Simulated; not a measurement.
# Phonons of Cr3SbC antiperovskite

The plan: relax Cr3SbC antiperovskite, check its phonons, and, if the lattice is stable, compute its Eliashberg function and ρ(T).

Calculated with an electronic-structure code; DFT PBE, scalar-relativistic, plane waves, PAW.

The structure was built from a prototype and need not be the compound's stable phase.

### Step 1. The starting structure

It takes space group Pm-3m (No. 221, cubic). Conventional cell: a = 4.122 Å, b = 4.122 Å, c = 4.122 Å, α = 90.00°, β = 90.00°, γ = 90.00°. Sb has 12 Cr at 2.91 Å nearest. Nearest to Cr lie 2 C at 2.06 Å and 8 Cr at 2.91 Å and 4 Sb at 2.91 Å. Nearest to C lie 6 Cr at 2.06 Å. Farther neighbours are not listed.

### Step 2. Rough relaxation

The start is far from rest, so a relaxation with loose thresholds does the first part.

Input file input.yaml:

```yaml
crystal:
  lattice:
    - [4.12191, 0.0, 0.0]
    - [0.0, 4.12191, 0.0]
    - [0.0, 0.0, 4.12191]
  atoms:
    - { symbol: Sb, position: [0.0, 0.0, 0.0], spin: -0.12 }
    - { symbol: Cr, position: [0.5, 0.5, 0.0], spin: 1.54 }
    - { symbol: Cr, position: [0.5, 0.0, 0.5], spin: 1.54 }
    - { symbol: Cr, position: [0.0, 0.5, 0.5], spin: 1.54 }
    - { symbol: C, position: [0.5, 0.5, 0.5], spin: -0.15 }
kpoints:
  mp_grid: { grid: [6, 6, 6] }
hamiltonian:
  xc: pbe
scf:
  occupations: { method: gaussian, width: 0.1 }
output:
  forces: true
  stress: true
  eigenvalues: true
  populations: true
magnetization:
  spin_polarized: true
relax:
  adjacent_minimum: "off"
  f_tol: 0.05
  max_steps: 80
  cell: { stress_tol: 0.5 }
```

Launch:

```console
> dft run input.yaml --threads 4 --pin off --max-ram 16384MiB --backend cpu --events-out ev --progress --plain --runs-dir out
```

Numbers of over 12 decimals in the logs are rounded to 6 here.

What it wrote:

```text
The last accepted step is kept in <dir> (removed where the run ends without a failure and the disk answers)
Engine: dft, aarch64-unknown-linux-gnu
Pseudopotentials: kind: paw
Pseudopotential: Sb, paw, valence charge 15, recommended cutoff 420 eV (normal), Sb.paw
Pseudopotential: Cr, paw, valence charge 14, recommended cutoff 420 eV (normal), Cr.paw
Pseudopotential: C, paw, valence charge 4, recommended cutoff 420 eV (normal), C.paw
Functional definition: PBE
  parameter kappa = 0.804
  parameter beta = 0.066725
  exchange = pbe_x(kappa = kappa, mu = beta*pi^2/3)
  correlation = pbe_c(beta = beta)
Crystal: 5 atoms, lattice volume = 70.032 Å³
Basis set: ecut = 420 eV, 1357 PW (Γ), exchange–correlation on 60×60×60 points (8 copies of the dense FFT grid, shifted against one another)
Bands: 40, of which v1, the nominal top of the filled ones, is band 31 counted from 1 (30 counted from 0)
Symmetry: 48 space group operations
Space group: Pm-3m (ITA 221), of the structure as read, at distance tolerance 4.1e-5 Å
Magnetic group: BNS 221.92 (UNI 1594), of the structure as read, at distance tolerance 4.1e-5 Å
k-points: 20 of 216
Non-local potential: Sb, projectors of the file, l = 0: 2, l = 1: 2, l = 2: 2, l = 3: 2
Non-local potential: Cr, projectors of the file, l = 0: 3, l = 1: 2, l = 2: 3, l = 3: 1
Non-local potential: C, projectors of the file, l = 0: 2, l = 1: 2, l = 2: 1
PAW form: soft (Blöchl's): semilocal exchange-correlation on the pseudo side does not see the compensation charge
PAW one-centre angular grid: Sb, 590 points (default); XC on 64 Gauss nodes
PAW one-centre angular grid: Cr, 590 points (default); XC on 64 Gauss nodes
PAW one-centre angular grid: C, 110 points (default); XC on 64 Gauss nodes
Initial density: superposition of atomic densities (chi_scale 0.1, normalization cell, long waves kept (reshape's long-wave potential 0.01 eV rms))
Starting moments: Σ|m| = 4.89 μB on 5 of 5 sites
Initial wavefunctions: pseudopotential atomic-orbital guess
Functional: x = pbe(κ = 0.804, μ = 0.219515), c = pbe(β = 0.066725)
SCF iter   1: F=—  HF=-16865.397855 eV  |F-HF|=—  |Δ(HF+E_count)|=         —  Δρ=7.02e-2 (↑7.02e-2 ↓5.91e-2)  dr2=1.19e1  dr2_m=1.26e-1  M=3.855 μB ∫|m|=4.111 μB  β_m=0.30  ethr=3.10e-3  ⟨swp⟩=5.7  Hψ=5436  notcnv=0
Mixer restart at iter 1: flushing history
preconditioner: auto → Kerker (q_TF=auto, 2.666 Å⁻¹)  [metal: Δε(μ)=0.009 eV  Ē_g=6.277 eV  σ=0.100 eV  W_gap=0.05  n_scr=26 (ndim 8)  ℏωp=23.1 eV  f_vac=0.000  D(μ)=8.86/eV (n_scr^D=122)]
spin=Collinear: Kerker preconditioning applied to the charge; magnetization (m = ρ↑ − ρ↓) channel mixes plain (no charge-response kernel on spin).
SCF iter   2: F=—  HF=-16866.008812 eV  |F-HF|=—  |Δ(HF+E_count)|=   6.11e-1  Δρ=3.51e-2 (↑3.16e-2 ↓3.51e-2)  dr2=3.59e0  dr2_m=7.29e-2  M=3.984 μB ∫|m|=4.279 μB  β_m=0.43  ethr=3.10e-3  ⟨swp⟩=2.7  Hψ=3353  notcnv=0  defer=96
SCF iter   3: F=—  HF=-16867.438603 eV  |F-HF|=—  |Δ(HF+E_count)|=    1.43e0  Δρ=1.59e-2 (↑1.39e-2 ↓1.59e-2)  dr2=6.91e-1  dr2_m=3.68e-2  M=4.079 μB ∫|m|=4.444 μB  β_m=0.71  ethr=3.10e-3  ⟨swp⟩=2.1  Hψ=2590  notcnv=0  defer=95
SCF iter   4: F=—  HF=-16867.418719 eV  |F-HF|=—  |Δ(HF+E_count)|=   1.99e-2  Δρ=9.12e-3 (↑9.12e-3 ↓4.47e-3)  dr2=1.17e-1  dr2_m=6.52e-3  M=4.197 μB ∫|m|=4.652 μB  β_m=0.86  ethr=1.13e-3  ⟨swp⟩=2.5  Hψ=2744  notcnv=0  defer=79
SCF iter   5: F=—  HF=-16867.585084 eV  |F-HF|=—  |Δ(HF+E_count)|=         —  Δρ=1.60e-2 (↑1.60e-2 ↓1.33e-2)  dr2=7.73e-3  dr2_m=1.37e-1  M=4.817 μB ∫|m|=5.310 μB  β_m=1.00  ethr=1.93e-4  ⟨swp⟩=2.0  Hψ=2537  notcnv=0  defer=78
Mixer restart at iter 5: flushing history
SCF iter   6: F=—  HF=-16867.537271 eV  |F-HF|=—  |Δ(HF+E_count)|=   4.78e-2  Δρ=2.07e-3 (↑1.28e-3 ↓2.07e-3)  dr2=5.59e-3  dr2_m=2.53e-4  M=4.803 μB ∫|m|=5.341 μB  β_m=0.86  ethr=8.20e-5  ⟨swp⟩=2.3  Hψ=2858  notcnv=0  defer=81
SCF iter   7: F=—  HF=-16867.538862 eV  |F-HF|=—  |Δ(HF+E_count)|=   1.59e-3  Δρ=3.68e-3 (↑3.68e-3 ↓1.05e-3)  dr2=4.80e-3  dr2_m=3.23e-3  M=4.877 μB ∫|m|=5.432 μB  β_m=0.65  ethr=9.17e-6  ⟨swp⟩=2.1  Hψ=3214  notcnv=0  defer=71
SCF iter   8: F=—  HF=-16867.537200 eV  |F-HF|=—  |Δ(HF+E_count)|=   1.66e-3  Δρ=1.34e-3 (↑1.34e-3 ↓9.57e-4)  dr2=1.78e-4  dr2_m=8.27e-4  M=4.864 μB ∫|m|=5.419 μB  β_m=0.39  ethr=7.86e-6  ⟨swp⟩=2.2  Hψ=2483  notcnv=0  defer=72
SCF iter   9: F=—  HF=-16867.537254 eV  |F-HF|=—  |Δ(HF+E_count)|=   5.44e-5  Δρ=5.56e-4 (↑4.49e-4 ↓5.56e-4)  dr2=2.67e-5  dr2_m=1.58e-4  M=4.877 μB ∫|m|=5.437 μB  β_m=0.76  ethr=2.92e-7  ⟨swp⟩=2.0  Hψ=2807  notcnv=0  defer=74
SCF iter  10: F=—  HF=-16867.537312 eV  |F-HF|=—  |Δ(HF+E_count)|=   5.79e-5  Δρ=5.85e-5 (↑3.47e-5 ↓5.85e-5)  dr2=3.30e-6  dr2_m=6.19e-7  M=4.897 μB ∫|m|=5.463 μB  β_m=0.88  ethr=4.37e-8  ⟨swp⟩=2.3  Hψ=2870  notcnv=0  defer=74
SCF iter  11: F=—  HF=-16867.537285 eV  |F-HF|=—  |Δ(HF+E_count)|=   2.67e-5  Δρ=2.82e-5 (↑1.52e-5 ↓2.82e-5)  dr2=3.87e-7  dr2_m=2.52e-7  M=4.897 μB ∫|m|=5.463 μB  β_m=0.94  ethr=5.41e-9  ⟨swp⟩=2.3  Hψ=2728  notcnv=0  defer=74
SCF iter  12: F=—  HF=-16867.537286 eV  |F-HF|=—  |Δ(HF+E_count)|=   2.51e-7  Δρ=7.79e-6 (↑5.41e-6 ↓7.79e-6)  dr2=1.28e-7  dr2_m=3.41e-9  M=4.898 μB ∫|m|=5.464 μB  β_m=0.97  ethr=6.34e-10  ⟨swp⟩=2.0  Hψ=2840  notcnv=0  defer=74
SCF iter  13: F=—  HF=-16867.537286 eV  |F-HF|=—  |Δ(HF+E_count)|=   4.09e-8  Δρ=4.80e-6 (↑4.80e-6 ↓2.78e-6)  dr2=1.20e-8  dr2_m=7.95e-9  M=4.898 μB ∫|m|=5.464 μB  β_m=0.96  ethr=2.09e-10  ⟨swp⟩=2.0  Hψ=2139  notcnv=0  defer=74
SCF iter  14: F=-16867.537286 eV  HF=-16867.537286 eV  |F-HF|=8.47e-9  |Δ(HF+E_count)|=  6.26e-10  Δρ=2.22e-6 (↑2.22e-6 ↓1.53e-6)  dr2=9.87e-9  dr2_m=1.42e-10  M=4.898 μB ∫|m|=5.464 μB  ethr=1.97e-11  ⟨swp⟩=7.1  Hψ=5656  notcnv=0
SCF 1 converged in 14 iterations: F = -16867.537286 eV  dr2 = 9.87e-9
  greatest PAW one-centre occupation: 1.000 electrons in one spin orbital (limit 2), on the Cr atom at site 3 (counted from 0), in its partial waves of l = 0
relax step   1: F+E_penalty+E_count = -16867.53728570 eV  Δ(F+E_penalty+E_count) = +0.000e0 eV  max|allowed force component| = 5.191e-29 eV/Å  Δτ_max = 0.0000 Å  P = -15.201 GPa  Ω = 70.032 Å³  (14 SCF iters, dr2 threshold 1.00e-7 eV, accepted)
Crystal: 5 atoms, lattice volume = 63.164 Å³
Basis set: ecut = 420 eV, 1237 PW (Γ), exchange–correlation on 60×60×60 points (8 copies of the dense FFT grid, shifted against one another)
Initial density: handed on by an earlier stage of this run
Starting moments: Σ|m| = 4.89 μB on 5 of 5 sites; this step starts from the density that it was given
Initial wavefunctions: those handed on with the density
[...]
SCF iter   8: F=—  HF=-16867.968836 eV  |F-HF|=—  |Δ(HF+E_count)|=   1.07e-5  Δρ=1.95e-5 (↑1.95e-5 ↓4.22e-6)  dr2=3.03e-7  dr2_m=5.18e-8  M=3.644 μB ∫|m|=3.955 μB  β_m=0.90  ethr=1.87e-9  ⟨swp⟩=2.3  Hψ=2693  notcnv=0
SCF iter   9: F=-16867.968837 eV  HF=-16867.968837 eV  |F-HF|=3.06e-8  |Δ(HF+E_count)|=   1.04e-6  Δρ=5.39e-6 (↑5.39e-6 ↓1.86e-6)  dr2=3.47e-8  dr2_m=2.21e-9  M=3.644 μB ∫|m|=3.956 μB  ethr=4.97e-10  ⟨swp⟩=2.0  Hψ=5578  notcnv=0
SCF 3 converged in 9 iterations: F = -16867.968837 eV  dr2 = 3.47e-8
relax step   3: F+E_penalty+E_count = -16867.96883678 eV  Δ(F+E_penalty+E_count) = -4.367e-3 eV  max|allowed force component| = 9.550e-29 eV/Å  Δτ_max = 0.0000 Å  P = +0.835 GPa  Ω = 62.238 Å³  energy of the carried Pulay correction = +7.143e-3 eV  (9 SCF iters, dr2 threshold 5.00e-7 eV, accepted)
[...]
relax step   4: F+E_penalty+E_count = -16867.96927362 eV  Δ(F+E_penalty+E_count) = -4.368e-4 eV  max|allowed force component| = 2.519e-29 eV/Å  Δτ_max = 0.0000 Å  P = +0.015 GPa  Ω = 62.499 Å³  energy of the carried Pulay correction = +6.890e-3 eV  (8 SCF iters, dr2 threshold 5.00e-7 eV, accepted)
Basis set: ecut = 420 eV, 1213 PW (Γ), exchange–correlation on 54×54×54 points (8 copies of the dense FFT grid, shifted against one another)
Initial wavefunctions: pseudopotential atomic-orbital guess (no wavefunctions were taken with the density)
iter 1 solved again at ethr=1.16e-7 eV; its pass at ethr=3.10e-3 eV (dr2=7.05e-5 eV) is discarded
SCF iter   1: F=—  HF=-16867.963391 eV  |F-HF|=—  |Δ(HF+E_count)|=         —  Δρ=1.66e-4 (↑1.66e-4 ↓1.55e-4)  dr2=3.99e-5  dr2_m=1.49e-6  M=3.663 μB ∫|m|=3.979 μB  β_m=0.65  ethr=1.16e-7  ⟨swp⟩=3.1  Hψ=9304  notcnv=0
preconditioner: auto → none  [metal: Δε(μ)=0.015 eV  Ē_g=6.177 eV  σ=0.100 eV  W_gap=0.08  n_scr=6 (ndim 8)  ℏωp=24.4 eV  f_vac=0.000  D(μ)=4.97/eV (n_scr^D=56)]
SCF iter   2: F=—  HF=-16867.963442 eV  |F-HF|=—  |Δ(HF+E_count)|=   5.17e-5  Δρ=1.10e-4 (↑1.10e-4 ↓1.08e-4)  dr2=5.61e-5  dr2_m=7.09e-8  M=3.663 μB ∫|m|=3.980 μB  β_m=0.34  ethr=6.55e-8  ⟨swp⟩=2.0  Hψ=2148  notcnv=0
SCF iter   3: F=—  HF=-16867.963462 eV  |F-HF|=—  |Δ(HF+E_count)|=   2.00e-5  Δρ=6.07e-5 (↑5.68e-5 ↓6.07e-5)  dr2=2.16e-6  dr2_m=1.35e-7  M=3.663 μB ∫|m|=3.979 μB  β_m=0.64  ethr=6.55e-8  ⟨swp⟩=2.0  Hψ=2146  notcnv=0
SCF iter   4: F=—  HF=-16867.963511 eV  |F-HF|=—  |Δ(HF+E_count)|=   4.88e-5  Δρ=2.63e-5 (↑2.63e-5 ↓9.75e-6)  dr2=7.72e-7  dr2_m=6.80e-8  M=3.664 μB ∫|m|=3.980 μB  β_m=0.59  ethr=3.53e-9  ⟨swp⟩=2.2  Hψ=2214  notcnv=0
SCF iter   5: F=—  HF=-16867.963512 eV  |F-HF|=—  |Δ(HF+E_count)|=   8.15e-7  Δρ=7.77e-6 (↑6.47e-6 ↓7.77e-6)  dr2=9.39e-8  dr2_m=8.83e-9  M=3.664 μB ∫|m|=3.980 μB  β_m=0.64  ethr=1.27e-9  ⟨swp⟩=2.5  Hψ=2586  notcnv=0
SCF iter   6: F=—  HF=-16867.963513 eV  |F-HF|=—  |Δ(HF+E_count)|=   9.04e-7  Δρ=6.36e-6 (↑6.36e-6 ↓2.38e-6)  dr2=2.34e-8  dr2_m=8.92e-9  M=3.664 μB ∫|m|=3.980 μB  β_m=0.82  ethr=1.54e-10  ⟨swp⟩=2.0  Hψ=2137  notcnv=0
SCF iter   7: F=—  HF=-16867.963513 eV  |F-HF|=—  |Δ(HF+E_count)|=   1.43e-7  Δρ=8.79e-7 (↑8.79e-7 ↓5.90e-7)  dr2=4.73e-10  dr2_m=2.22e-10  M=3.664 μB ∫|m|=3.980 μB  β_m=0.89  ethr=3.84e-11  ⟨swp⟩=2.7  Hψ=2820  notcnv=0
SCF iter   8: F=-16867.963513 eV  HF=-16867.963513 eV  |F-HF|=4.37e-11  |Δ(HF+E_count)|=  6.95e-10  Δρ=2.05e-7 (↑1.22e-7 ↓2.05e-7)  dr2=6.08e-11  dr2_m=4.23e-12  M=3.664 μB ∫|m|=3.980 μB  ethr=1.00e-12  ⟨swp⟩=1.4  Hψ=4227  notcnv=0
SCF 5 converged in 8 iterations: F = -16867.963513 eV  dr2 = 6.08e-11
relax step   5: F+E_penalty+E_count = -16867.96351304 eV  Δ(F+E_penalty+E_count) = +5.761e-3 eV  max|allowed force component| = 1.530e-29 eV/Å  Δτ_max = 0.0000 Å  P = -0.028 GPa  Ω = 62.499 Å³  stress off target by 2.81e-2 GPa  SCF on the basis re-selected at this cell (its energy is not comparable with the rows above)  (8 SCF iters)
basis re-selected at this cell: Δ(F+E_penalty+E_count) = +5.761e-3 eV, ΔP = -0.043 GPa vs the last step (what re-selecting the basis moved, of the pressure what is left beyond the Pulay correction that the steps carried, after the strain that the cell walked since its last selection, with what the two solves' SCF thresholds leave and, on support functions, any second-order correction that the steps lacked; it is no measure of the basis error at this ecutwfc). The dense FFT grid was sized anew with the basis: this SCF ran on 27×27×27 points, the steps before it on 30×30×30, so part of this shift can come from that change (see relax.cell in the input reference). [rest of the remark cut]
SCF converged after 8 iterations
Magnetization: 3.6642 μB (32.3321 up, 28.6679 down)
Absolute magnetization: 3.9828 μB (∫|ρ↑−ρ↓|, with the PAW one-centre terms)
Spin contamination: 0.0427 ħ² per cell (⟨S²⟩ above its minimum at these occupations)
Per-site moments (μB) at R_I (Å): [(-0.062595, 1.157532), (1.009777, 0.818498), (1.009777, 0.818498), (1.009777, 0.818498), (-0.074262, 0.818498)]
Free energy (F): -16867.963513 eV
Harris-Foulkes:  -16867.963513 eV  (|F-HF|=4.37e-11)
Internal energy: -16867.938622 eV  (E = F + TS)
E sigma→0 (E₀):  -16867.951068 eV
Entropy (-TS):   -0.024891 eV (-4.978 meV/atom)
Fermi energy:    17.368274 eV
--- Per-component energies (eV) ---
  E_band       = -537.736254
  E_kinetic    = 1333.570905
  E_local      = -5190.971267  (includes V_loc(G=0)·N_el)
  E_nonlocal   = 633.612562
  E_hartree    = 2305.656185
  E_xc         = -607.603941
  E_vxc        = -693.423669  (∫ρ·V_xc dr)
  E_paw        = -8267.327999  (= ΣΔE_a)
  E_vpaw       = -1231.838749  (= ΣTr[D̂ρ^β])
  E_aug_tail   = 0.001162  (compensation charges beyond the density's cutoff)
  E_ewald      = -7074.876229
  E_smearing   = -0.024891  (= −TS)
  E_closure    = -0.000000  (closes the sum)
  Σ components = -16867.963513   (vs F -16867.963513, Δ=0.00e0)
--- Forces (eV/Å), atoms counted from 1 ---
  atom   1  Sb    -0.00000000    -0.00000000     0.00000000
  atom   2  Cr    -0.00000000    -0.00000000    -0.00000000
  atom   3  Cr    -0.00000000     0.00000000    -0.00000000
  atom   4  Cr     0.00000000     0.00000000    -0.00000000
  atom   5  C      0.00000000    -0.00000000     0.00000000
  max |Σ_I F_I| component: 2.87e-29 eV/Å
--- Stress (GPa, compression-positive) ---
       -0.028072      -0.000000      -0.000000
       -0.000000      -0.028072       0.000000
       -0.000000       0.000000      -0.028072
  P = ⅓ Tr σ = -0.0281 GPa (-0.281 kbar)
--- Band table (eV; the first three rows and the last of 40) ---
  k-point 0 ↑: bands = [... 27 lower, 16.8205, 16.8205, 16.8205, 17.4810, 17.4810, 18.0100, 18.0100, 18.0100, ... 5 higher]
  k-point 1 ↑: bands = [... 27 lower, 16.3828, 16.7036, 16.8328, 16.8328, 17.4752, 18.4817, 18.5094, 18.5094, ... 5 higher]
  k-point 2 ↑: bands = [... 27 lower, 16.2983, 16.4377, 16.9226, 16.9226, 17.4137, 18.0408, 18.7605, 18.9863, ... 5 higher]
  k-point 19 ↓: bands = [... 27 lower, 16.8339, 17.1315, 17.1315, 17.1315, 18.9370, 18.9370, 19.5175, 19.5175, ... 5 higher]
--- Relaxed structure (4 steps of the walk, 4 accepted, 1 SCFs on fresh bases) ---
  F+E_penalty+E_count = -16867.96351304 eV   max|allowed force component| = 1.530e-29 eV/Å   (the final SCF, on the basis selected at the relaxed cell)
  cell:  # Å, volume = 62.4988 Å³
    - [3.968477, 0, 0]
    - [0, 3.968477, 0]
    - [0, 0, 3.968477]
  atoms:
    - { symbol: Sb, position: [0, 0, 0] }
    - { symbol: Cr, position: [0.5, 0.5, 0] }
    - { symbol: Cr, position: [0.5, 0, 0.5] }
    - { symbol: Cr, position: [0, 0.5, 0.5] }
    - { symbol: C, position: [0.5, 0.5, 0.5] }
--- Löwdin populations: 5 sites ---
  site symbol       q [e]    m [muB]
     0     Sb     14.7688    -0.1618
     1     Cr     13.7224     1.3083
     2     Cr     13.7224     1.3083
     3     Cr     13.7224     1.3083
     4      C      4.7431    -0.1236
  spilling = 0.005263 (of n_electrons = 61.000000)
```

It took 14 s on 4 threads of Arm Neoverse V1, shared host; peak memory 0.47 GiB; 49 s of CPU time.

Relaxation path:

```csv
step,energy less that of the first step (eV),largest force component (eV/Å),pressure (GPa),volume (Å³)
1,0.0000,0.0000,-15.20,70.03
2,-0.4272,0.0000,-2.00,63.16
3,-0.4316,0.0000,0.83,62.24
4,-0.4320,0.0000,0.01,62.50
5*,-0.4262,0.0000,-0.03,62.50
```

Relaxation steps marked * repeat the geometry before them on a plane-wave basis chosen anew for their cell, so energy and pressure can jump there.

Forces are held to the 48 operations that the run works with; a distortion that breaks them can't arise in this run.

```csv
"conventional cell, symmetrised",before,after,change
a (Å),4.122,3.968,-3.7 %
b (Å),4.122,3.968,-3.7 %
c (Å),4.122,3.968,-3.7 %
volume (Å³/atom),14.01,12.50,-10.8 %
```

Final coordinates:

```cif
data_structure
_symmetry_space_group_name_H-M 'P 1'
_symmetry_Int_Tables_number 1
_cell_length_a 3.9685
_cell_length_b 3.9685
_cell_length_c 3.9685
_cell_angle_alpha 90.000
_cell_angle_beta 90.000
_cell_angle_gamma 90.000
_cell_volume 62.50
loop_
_atom_site_label
_atom_site_type_symbol
_atom_site_fract_x
_atom_site_fract_y
_atom_site_fract_z
_atom_site_occupancy
Sb1 Sb 0.00000 0.00000 0.00000 1
Cr2 Cr 0.50000 0.50000 0.00000 1
Cr3 Cr 0.50000 0.00000 0.50000 1
Cr4 Cr 0.00000 0.50000 0.50000 1
C5 C 0.50000 0.50000 0.50000 1
```

Numbers from this step:

```
magnetization          : 3.664 μB
absolute magnetization : 3.983 μB
site moments           : -0.06260, 1.010, 1.010, 1.010, -0.07426 μB
pressure               : -0.02807 GPa
volume per atom        : 12.50 Å³
metallic on mesh       : yes
gap on the k-mesh      : 0 eV
```

The largest force is now zero by symmetry and the largest stress component 0.028 GPa.

### Step 3. Relaxing cell and atoms

Lattice constant and positions set the bands and the force constants, so the cell is relaxed first.

input.yaml, the sections that differ from step 2:

```yaml
crystal:
  lattice:
    - [3.9684770158, 0.0, 0.0]
    - [0.0, 3.9684770158, 0.0]
    - [0.0, 0.0, 3.9684770158]
  atoms:
    - { symbol: Sb, position: [0.0, 0.0, 0.0] }
    - { symbol: Cr, position: [0.5, 0.5, 0.0], spin: 1.11 }
    - { symbol: Cr, position: [0.5, 0.0, 0.5], spin: 1.11 }
    - { symbol: Cr, position: [0.0, 0.5, 0.5], spin: 1.11 }
    - { symbol: C, position: [0.5, 0.5, 0.5] }
relax:
  adjacent_minimum: "off"
  f_tol: 0.005
  max_steps: 80
  cell: { stress_tol: 0.05 }
# kpoints, hamiltonian, scf, output, magnetization: as in step 2
```

What it wrote:

```text
[the first part of the log is left out]
  atom   4  Cr     0.00000000     0.00000000     0.00000000
  atom   5  C      0.00000000    -0.00000000     0.00000000
  max |Σ_I F_I| component: 1.10e-28 eV/Å
--- Stress (GPa, compression-positive) ---
       -0.028057      -0.000000       0.000000
       -0.000000      -0.028057       0.000000
        0.000000       0.000000      -0.028057
  P = ⅓ Tr σ = -0.0281 GPa (-0.281 kbar)
--- Band table (eV; the first three rows and the last of 40) ---
[...]
- [3.9684770158, 0.0, 0.0]
    - [0.0, 3.9684770158, 0.0]
    - [0.0, 0.0, 3.9684770158]
  atoms:
    - { symbol: Sb, position: [0.0, 0.0, 0.0] }
    - { symbol: Cr, position: [0.5, 0.5, 0.0] }
    - { symbol: Cr, position: [0.5, 0.0, 0.5] }
    - { symbol: Cr, position: [0.0, 0.5, 0.5] }
    - { symbol: C, position: [0.5, 0.5, 0.5] }
--- Löwdin populations: 5 sites ---
  site symbol       q [e]    m [muB]
     0     Sb     14.7688    -0.1618
     1     Cr     13.7224     1.3083
     2     Cr     13.7224     1.3083
     3     Cr     13.7224     1.3083
     4      C      4.7431    -0.1236
  spilling = 0.005263 (of n_electrons = 61.000000)
```

Elapsed: 5.9 s, on 4 threads; peak memory 0.44 GiB.

Little changed from the start: no atom moved by 0.005 Å and no cell edge by 0.1 %.

Numbers from this step:

| Quantity | Value |
| --- | --- |
| pressure | -0.02806 GPa |

The largest force is now zero by symmetry and the largest stress component 0.028 GPa, small enough for phonons.

(Part 1 of 2 ends here.)

[Logs are printed without paths, hosts, clocks, repeated set-up lines and the standing remarks that a program may print on its own settings, such as how far it seeks lower states.]

[Hosts, paths, dates, database ids (printed as entryN), source tags and the programs' standing remarks are cut or masked in the printed files.]
